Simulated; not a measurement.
## TiS2 (model cell, started as fluorite): a soft mode frozen in

Wanted: the energy along a soft mode of TiS2 (model cell, started as fluorite) and the structure at the end.

Method: DFT PBE, scalar-relativistic, plane waves, PAW.

Most raw output is cut from this account.

The structure was built from a prototype and need not be the compound's stable phase.

## Step 1: The structure

Symmetry: Fm-3m, No. 225, cubic system. Conventional cell: a = 5.994 Å, b = 5.994 Å, c = 5.994 Å, α = 90.00°, β = 90.00°, γ = 90.00°. Nearest to Ti lie 8 S at 2.60 Å. Nearest to S lie 4 Ti at 2.60 Å. Farther neighbours and most contacts between anions are not listed.

Structure file:

```cif
data_structure
_symmetry_space_group_name_H-M 'Fm-3m'
_symmetry_Int_Tables_number 225
_cell_length_a 5.9945
_cell_length_b 5.9945
_cell_length_c 5.9945
_cell_angle_alpha 90.000
_cell_angle_beta 90.000
_cell_angle_gamma 90.000
_cell_volume 215.40
loop_
_atom_site_label
_atom_site_type_symbol
_atom_site_symmetry_multiplicity
_atom_site_Wyckoff_symbol
_atom_site_fract_x
_atom_site_fract_y
_atom_site_fract_z
_atom_site_occupancy
Ti1 Ti 4 a 0.00000 0.00000 0.00000 1
S1 S 8 c 0.25000 0.75000 0.75000 1
```

## Step 2: Phonons on a q mesh

The cell comes from relaxations at this level that are not shown. Stability and thermal properties need the whole zone. Linear response on a 4×4×4 q mesh gives force constants as far as a supercell of that size would.

input.yaml

```yaml
crystal:
  lattice:
    - [0.0, 2.9972305615, 2.9972305615]
    - [2.9972305615, 0.0, 2.9972305615]
    - [2.9972305615, 2.9972305615, 0.0]
  atoms:
    - { symbol: Ti, position: [0.0, 0.0, 0.0] }
    - { symbol: S, position: [0.25, 0.25, 0.25] }
    - { symbol: S, position: [0.75, 0.75, 0.75] }
kpoints:
  mp_grid: { grid: [12, 12, 12] }
hamiltonian:
  xc: pbe
scf:
  occupations: { method: methfessel_paxton, width: 0.15 }
output:
  eigenvalues: true
phonons:
  method: dfpt
  qmesh: [4, 4, 4]
  temperatures: { t_max: 1000, t_step: 50 }
  qpath:
    path:
      - [[0.0, 0.0, 0.0], [0.5, 0.0, 0.5], [0.625, 0.25, 0.625]]
      - [[0.375, 0.375, 0.75], [0.0, 0.0, 0.0], [0.5, 0.5, 0.5], [0.5, 0.25, 0.75], [0.5, 0.0, 0.5]]
    npoints: 10
```

Launch:

```sh
$ dft run input.yaml --threads 4 --pin off --max-ram 7168MiB --backend cpu --events-out ev --progress --plain --runs-dir out
```

Run time: 5.9 min. Hardware: 4 threads of Arm Neoverse V1, shared host; peak memory 3.6 GiB; 23 min of CPU time.

Numbers from this step:

```yaml
volume_per_atom: 17.95 Å³
gap_on_the_k_mesh: 0 eV
sum_rule_residual_before_enforcement: 1.87e-5 eV/Å²
lowest_frequency_on_the_path: -264.6 cm⁻¹
point_group: m-3m
highest_frequency_on_the_path_or_at_a_solved_wavevector: 309 cm⁻¹
highest_optical_mode_at_the_zone_centre_no_lo_to_term: 236.7 cm⁻¹
lowest_optical_zone_centre_mode: 170.9 cm⁻¹
lowest_mode_on_the_q_mesh_acoustic_modes_at_gamma_apart: -264.6 cm⁻¹
```

Frequencies (cm⁻¹) solved at each irreducible wavevector; negative means imaginary. Frequencies by wavevector, by row:

```csv
q in reciprocal lattice units,star,mode 1,mode 2,mode 3,mode 4,mode 5,mode 6,mode 7,mode 8,mode 9
0 0 0,1,0,0,0,170.9,170.9,170.9,236.7,236.7,236.7
0 0 0.25,8,41.1,41.1,89.8,104.9,104.9,130.4,213.9,228.9,228.9
0 0 -0.5,4,-70.7,-70.7,83.3,83.3,115.5,200.3,209.4,220.7,220.7
0 0.25 0.25,6,-66.8,-66.8,62.9,84.2,84.2,156.4,237.1,237.1,248.7
0 0.25 -0.5,24,-125.5,-88.3,-49.5,111,119.6,162.1,218.7,235.6,274.9
0 0.25 -0.25,12,-104.5,-36.9,25.3,114.1,155.4,179.3,186.7,231,253.7
0 -0.5 -0.5,3,-264.6,-110.3,-110.3,128,128,202.6,225.4,225.4,309
0.25 -0.5 -0.25,6,-168.7,-107.1,-104.9,101.9,101.9,172.9,172.9,270.8,282.7
```

Interpolated from a 4×4×4 q mesh. Phonon branches along the path, in cm⁻¹:

```csv
point,branch 1,branch 2,branch 3,branch 4,branch 5,branch 6,branch 7,branch 8,branch 9
Γ,0,0,0,171,171,171,237,237,237
halfway,-67,-67,63,84,84,156,237,237,249
X,-265,-110,-110,128,128,203,225,225,309
halfway,-241,-108,-107,114,123,193,222,231,305
U,-178,-95,-77,87,126,163,213,242,292
jump to K,-178,-95,-77,87,126,163,213,242,292
halfway,-101,-54,58,114,160,184,193,208,247
Γ,0,0,0,171,171,171,237,237,237
halfway,41,41,90,105,105,130,214,229,229
L,-71,-71,83,83,116,200,209,221,221
halfway,-81,-60,59,80,121,161,201,252,254
W,-169,-107,-105,102,102,173,173,271,283
halfway,-223,-110,-92,61,142,182,209,245,301
X,-265,-110,-110,128,128,203,225,225,309
```

Symmetry leaves 8 wavevectors to solve. The lowest mode among them, the acoustic zeros apart, lies at q = (0, -0.5, -0.5) and is imaginary, 264.6i cm⁻¹, so the energy falls along it.

## Step 3: The mode frozen in, largest atomic shift 0 Å

The mode followed lies at q = (0, -0.5, -0.5) with frequency 264.6i cm⁻¹, the softest among the wavevectors solved. At small amplitude the distorted cell has space group no. 137 by a symmetry search on the positions. The undistorted cell that holds it gives the zero of energy on the same k mesh.

System of this step: TiS2 (model cell, started as fluorite). It takes space group Fm-3m (No. 225, cubic). The conventional cell has a = 5.994 Å, b = 5.994 Å, c = 5.994 Å, α = 90.00°, β = 90.00°, γ = 90.00°. Nearest to Ti lie 8 S at 2.60 Å. S has 4 Ti at 2.60 Å nearest. Farther neighbours and most contacts between anions are not listed.

input.yaml

```yaml
crystal:
  lattice:
    - [0.0, -2.9972305615, -2.9972305615]
    - [0.0, 2.9972305615, -2.9972305615]
    - [5.994461123, 0.0, 0.0]
  atoms:
    - { symbol: Ti, position: [0.0, 0.0, 0.0] }
    - { symbol: Ti, position: [0.5, 0.5, 0.5] }
    - { symbol: S, position: [0.0, 0.5, 0.75] }
    - { symbol: S, position: [0.5, 0.0, 0.25] }
    - { symbol: S, position: [1.0, 0.5, 0.25] }
    - { symbol: S, position: [0.5, 0.0, 0.75] }
kpoints:
  mp_grid: { grid: [8, 8, 6] }
hamiltonian:
  xc: pbe
scf:
  occupations: { method: methfessel_paxton, width: 0.15 }
output:
  forces: true
  stress: true
  eigenvalues: true
```

Elapsed: 2.6 s, on 4 threads; peak memory 0.49 GiB.

This step gave:

- pressure: 0.07959 GPa
- energy from the undistorted cell: 0 meV/atom

The run ends at a pressure of 0.08 GPa.

## Step 4: The mode frozen in, largest atomic shift 0.32 Å

The atoms are moved along the unstable eigenvector, the largest shift by 0.32 Å, with the cell fixed.

input.yaml, the sections that differ from step 3:

```yaml
crystal:
  lattice:
    - [0.0, -2.9972305615, -2.9972305615]
    - [0.0, 2.9972305615, -2.9972305615]
    - [5.994461123, 0.0, 0.0]
  atoms:
    - { symbol: Ti, position: [0.0, 0.0, 0.0] }
    - { symbol: Ti, position: [0.5, 0.5, 0.5] }
    - { symbol: S, position: [0.0, 0.5, 0.8033826133] }
    - { symbol: S, position: [0.5, 0.0, 0.1966173867] }
    - { symbol: S, position: [1.0, 0.5, 0.3033826133] }
    - { symbol: S, position: [0.5, 0.0, 0.6966173867] }
# kpoints, hamiltonian, scf, output: as in step 3
```

The job ended after 3 s (4 threads; peak memory 0.49 GiB; 11 s of CPU time).

Numbers from this step:

```
pressure                         : 1.341 GPa
gap on the k-mesh                : 0.06467 eV
energy from the undistorted cell : -85.89 meV/atom
```

The energy, extrapolated to zero smearing, is -85.89 meV/atom against the undistorted cell.

The run ends at a pressure of 1.34 GPa, with forces up to 0.043 eV/Å.

## Step 5: Energy along the mode, all amplitudes (two of the runs are shown above)

An imaginary frequency means negative curvature, so the energy should fall and then rise again as anharmonic terms take over.

Numbers from this step:

```yaml
depth_at_the_lowest_point_sampled: 85.89 meV/atom
largest_atomic_shift_at_that_point: 0.32 Å
```

The energy from the parent by largest atomic shift:

```csv
largest atomic shift (Å),energy from the parent (meV/atom)
0.000,0
0.040,-5.67
0.080,-19.3
0.140,-43.8
0.220,-70.7
0.320,-85.9
0.450,-67.5
0.600,8.11
```

Displacement at unit largest shift by atom:

```csv
atom,x (Å),y (Å),z (Å),size
Ti1,0.00,0.00,0.00,0.00
Ti2,0.00,0.00,0.00,0.00
S3,1.00,0.00,0.00,1.00
S4,-1.00,0.00,0.00,1.00
S5,1.00,0.00,0.00,1.00
S6,-1.00,0.00,0.00,1.00
```

The lowest of the steps tried is at 0.32 Å, 85.9 meV/atom below the parent; the bottom of the well need not coincide with a step.

## Step 6: Relaxing from the distorted cell

Starting from the lowest point found, all atoms and the cell are let go, so that strain and other modes of the same symmetry can join in.

Changes to input.yaml since step 4:

```diff
@@ -22 +22,10 @@
   eigenvalues: true
+  write_density: true
+  write_potential: true
+  elf: true
+  volumetric_format: npy
+relax:
+  adjacent_minimum: "off"
+  f_tol: 0.002
+  max_steps: 120
+  cell: { stress_tol: 0.03 }
```

The job ended after 22 s (4 threads; peak memory 0.53 GiB; 85 s of CPU time).

The steps of the relaxation:

```csv
step,energy less that of the first step (eV),largest force component (eV/Å),pressure (GPa),volume (Å³)
1,0.0000,0.0432,1.34,107.70
2,-0.0222,0.0816,-0.59,110.33
3,-0.0275,0.0475,-0.24,109.87
4,-0.0282,0.0096,0.40,109.45
5,-0.0288,0.0004,0.01,109.82
6*,-0.0289,0.0004,0.01,109.82
```

Relaxation steps marked * repeat the geometry before them on a plane-wave basis chosen anew for their cell, so energy and pressure can jump there.

Forces are held to the 16 operations that the run works with; a distortion that breaks them can't arise in this run.

```csv
"conventional cell, symmetrised",before,after,change
a (Å),4.239,4.227,-0.3 %
b (Å),4.239,4.227,-0.3 %
c (Å),5.994,6.146,+2.5 %
volume (Å³/atom),17.95,18.30,+2.0 %
```

The atoms that moved most (Å, as changes of fractional coordinates times the final cell):

```csv
atom,dx,dy,dz,length
S6,-0.033,0.000,0.000,0.033
S4,-0.033,0.000,0.000,0.033
S3,0.033,0.000,0.000,0.033
S5,0.033,0.000,0.000,0.033
```

Numbers from this step:

* pressure: 0.009123 GPa
* volume per atom: 18.30 Å³
* gap on the k-mesh: 0 eV

ELF in the ac plane at fractional y = 0.500, with atoms of Ti and S within 0.2 Å of it. It is the smooth field of the valence electrons, not physical close to the nuclei.

Ten even steps from '0' (0.01) to '9' (0.89), each cell a mean:
```
88753000014678
88875100026888
25886200047984
03997300148972
36997200148995
99985100027999
99862011113799
55421455521245
22102765751112
54413620462245
88743642553588
79973466634998
26994122226995
03996100027971
35885100026884
99863100014799
98741000002589
55310000000245
21100000000012
44320000001234
```
Columns run along a (4.2 Å), rows up along c (6.1 Å). Atoms in or near the plane, at fractional coordinates: Ti at (0.50, 0.50), S at (0.00, 0.81), S at (0.00, 0.31).

Valence density in the ac plane at fractional y = 0.500, with atoms of Ti and S within 0.2 Å of it. It is the smooth field of the valence electrons, not physical close to the nuclei.

Ten steps, logarithmic in the rise over the least value, from '_' (0.02 × 1e0 e/Å³) to '@' (9.82 × 1e0 e/Å³), each cell a mean:
```
==----::..__________..::--==
++++==::..__________::--==++
==++==--::..______..::==++==
::==++==::..______..--==++==
==++++--::..____....--==++++
++++==--::..........::--==++
====--::::::::--::::::::--==
::::::::::++**##**==::::::::
::::..::==##%%@@%%**--::..::
::::::::==%%@@@@@@##==::::::
====----==##@@@@@@**==----==
++++====--++##%%##==--==++++
==++++==----======----==++++
::==++==::::......::--==++==
==++==--::..____....::==++==
++++==::..________..::--==++
==----....__________..::--==
::::....______________..::::
::....________________....::
::::....______________..::::
```
Columns run along a (4.2 Å), rows up along c (6.1 Å). Atoms in or near the plane, at fractional coordinates: Ti at (0.50, 0.50), S at (0.00, 0.81), S at (0.00, 0.31).

Electrostatic potential energy in the ac plane at fractional y = 0.500, with atoms of Ti and S within 0.2 Å of it. With pseudopotentials it is smooth inside the atoms' cores, unlike the true potential.

Values in eV, 20 rows by 14 columns, each cell a mean:
```
 -1   2   8  11  13  13  13  13  13  13  12  10   6   1
-23 -17  -1   8  12  13  13  13  13  13  11   6  -8 -20
-25 -29 -16   4  11  13  13  13  13  12   9  -1 -24 -28
-17 -26 -21   2  10  12  12  12  12  12   8  -5 -27 -23
-25 -28 -15   4  10  11  11  10  11  11   9  -1 -23 -28
-23 -17  -2   7   9   8   7   6   7   9   9   5  -8 -20
 -1   3   7   9   7   3  -2  -4  -1   5   8   9   6   1
 10  10  10   7   2 -11 -20 -22 -18  -6   4   9  10  10
 12  11  10   6  -6 -22 -29 -30 -27 -17  -1   8  11  11
  9  10   9   4 -10 -26 -30 -31 -30 -22  -4   7   9  10
  0   3   6   4  -8 -25 -30 -30 -29 -20  -3   6   5   2
-25 -18  -3   4  -1 -15 -24 -26 -22  -9   2   3  -9 -21
-25 -28 -15   2   4  -2  -9 -11  -7   1   5  -2 -23 -27
-17 -26 -21   0   7   7   5   4   6   7   6  -6 -27 -23
-24 -28 -16   3   9  10  10   9  10  10   8  -2 -23 -27
-24 -17  -2   8  11  12  12  12  12  12  10   6  -8 -21
  0   3   8  11  12  13  13  13  13  13  12  10   6   2
 10  10  12  12  13  13  13  13  13  13  13  12  11  10
 12  12  12  13  13  13  13  13  13  13  13  13  12  12
 10  10  12  13  13  13  13  13  13  13  13  12  11  10
```
Columns run along a (4.2 Å; values clipped at the 3rd and 97th percentile), rows up along c (6.1 Å). Atoms in or near the plane, at fractional coordinates: Ti at (0.50, 0.50), S at (0.00, 0.81), S at (0.00, 0.31).

The distorted start has space group P4_2/nmc; the relaxation ends in P4_2/nmc.

## Step 7: The new phase in its own primitive cell

The relaxed structure is symmetrised, reduced to its primitive cell and relaxed tightly, as its phonons need.

input.yaml

```yaml
crystal:
  lattice:
    - [4.226869413, 0.0, 0.0]
    - [0.0, 4.226869413, 0.0]
    - [0.0, 0.0, 6.1464904522]
  atoms:
    - { symbol: Ti, position: [0.0, 0.0, 0.0] }
    - { symbol: Ti, position: [0.5, 0.5, 0.5] }
    - { symbol: S, position: [0.0, 0.5, 0.8087520621] }
    - { symbol: S, position: [0.5, 0.0, 0.1912479379] }
    - { symbol: S, position: [0.0, 0.5, 0.3087520621] }
    - { symbol: S, position: [0.5, 0.0, 0.6912479379] }
kpoints:
  mp_grid: { grid: [8, 8, 6] }
hamiltonian:
  xc: pbe
scf:
  occupations: { method: methfessel_paxton, width: 0.15 }
output:
  forces: true
  stress: true
  eigenvalues: true
relax:
  adjacent_minimum: "off"
  f_tol: 0.001
  max_steps: 60
  cell: { stress_tol: 0.01 }
```

The job ended after 13 s (4 threads; peak memory 0.53 GiB; 49 s of CPU time).

Little changed from the start: no atom moved by 0.005 Å and no cell edge by 0.1 %.

This step gave:

* pressure: -0.001893 GPa
* volume per atom: 18.31 Å³

The largest force component left is 0.46 meV/Å and the pressure is -0.002 GPa, within the tolerances set. The cell now holds 18.31 Å³/atom.

## Step 8: Modes of the new phase, k-mesh 8×8×6

A relaxed structure may still be a saddle point, so its zone-centre modes are computed. No field response is asked, since the mesh shows no gap.

input.yaml

```yaml
crystal:
  lattice:
    - [4.2267282865, 0.0, 0.0]
    - [0.0, 4.2267282865, 0.0]
    - [0.0, 0.0, 6.1479525073]
  atoms:
    - { symbol: Ti, position: [0.0, 0.0, 0.0] }
    - { symbol: Ti, position: [0.5, 0.5, 0.5] }
    - { symbol: S, position: [0.0, 0.5, 0.8087857165] }
    - { symbol: S, position: [0.5, 0.0, 0.1912142835] }
    - { symbol: S, position: [0.0, 0.5, 0.3087857165] }
    - { symbol: S, position: [0.5, 0.0, 0.6912142835] }
kpoints:
  mp_grid: { grid: [8, 8, 6] }
hamiltonian:
  xc: pbe
scf:
  occupations: { method: methfessel_paxton, width: 0.15 }
output:
  eigenvalues: true
phonons:
  method: dfpt
```

Run time: 54 s. Hardware: 4 threads; peak memory 1.5 GiB.

Numbers from this step:

* sum-rule residual before enforcement: 7.99e-5 eV/Å²
* point group: 4/mmm
* highest optical mode at the zone centre (no LO-TO term): 376.9 cm⁻¹
* lowest optical zone-centre mode: -135.8 cm⁻¹

Patterns of degenerate modes are one choice out of their space. The modes at Γ (shares of kinetic energy by element, %) (negative means imaginary):

```csv
mode,frequency (cm⁻¹),symmetry,Ti %,S %
1,-135.8,Eg,64,36
2,-135.8,Eg,64,36
3,-112.0,Eu,24,76
4,-112.0,Eu,24,76
5,0.0,acoustic,43,57
6,0.0,acoustic,43,57
7,0.0,acoustic,43,57
8,154.9,Eg,27,73
9,154.9,Eg,27,73
10,174.6,A1g,0,100
11,177.1,B1g,52,48
12,241.8,A2u,57,43
13,272.9,Eu,33,67
14,272.9,Eu,33,67
15,288.9,B2u,0,100
16,312.2,B1g,48,52
17,376.9,Eg,9,91
18,376.9,Eg,9,91
```

Displacements in mode 2 (-135.8 cm⁻¹), the largest set to 1:
```
Ti1 -1.00 -0.21  0.00
Ti2  1.00  0.21  0.00
S3  -0.86 -0.07  0.00
S4  -0.32 -0.18  0.00
S5   0.32  0.18  0.00
S6   0.86  0.07  0.00
```

Displacements in mode 18 (376.9 cm⁻¹), the largest set to 1:
```
Ti1 -0.25  0.00  0.00
Ti2  0.25  0.00  0.00
S3   0.07  0.00  0.00
S4   1.00  0.00  0.00
S5  -1.00  0.00  0.00
S6  -0.07  0.00  0.00
```

Before it was imposed, the acoustic sum rule was missed by 8.0e-5 eV/Å². Small misses are needed for a sound result but don't prove that mesh and cutoff are converged. The lowest optical mode is imaginary, 135.8i cm⁻¹, so the energy falls along it.

## Step 9: Results

| Item | Value |
| --- | --- |
| unstable mode of the parent | q = (0, -0.5, -0.5), 265i cm⁻¹ |
| depth at the lowest point sampled | 85.9 meV/atom |
| largest atomic shift at that point | 0.32 Å |
| space group reached (within 0.01 Å) | P4_2/nmc |
| energy gained over the parent (first relaxation, on the mesh of the frozen mode) | 91.3 meV/atom |
| volume per atom, phase reached | 18.3 Å³ |
| lowest optical zone-centre mode, phase reached | -136 cm⁻¹ |
| highest optical mode at the zone centre (no LO-TO term), phase reached | 377 cm⁻¹ |

**Reading.** Along this mode the structure falls into P4_2/nmc, 91.3 meV/atom below the parent. At the parent's cell the well is 85.89 meV/atom deep on the steps tried, with its lowest point at a shift of 0.32 Å. Relaxing atoms and cell changes the gain by +5.41 meV/atom against the lowest step (energies at zero smearing). The new phase still has an imaginary mode at the zone centre of its cell, so it is a saddle point on the way to a lower structure. Of the 2 patterns followed to their end from this parent, this one reaches the lowest energy. Each path keeps the symmetry of its pattern, so a lower phase may lie along a pattern not tried. With no gap, or one that is small against the smearing, the frequencies hang on the k mesh and the smearing, most of all near Kohn anomalies. A semilocal functional can close a gap that the real compound would have, so the metallic treatment may be an artefact of the level. The starting cell was built on a prototype and not taken from a measurement, so the phase need not exist.

[Logs are printed without paths, hosts, clocks, repeated set-up lines and the standing remarks that a program may print on its own settings, such as how far it seeks lower states.]

[Hosts, paths, dates, database ids (printed as entryN), source tags and the programs' standing remarks are cut or masked in the printed files.]
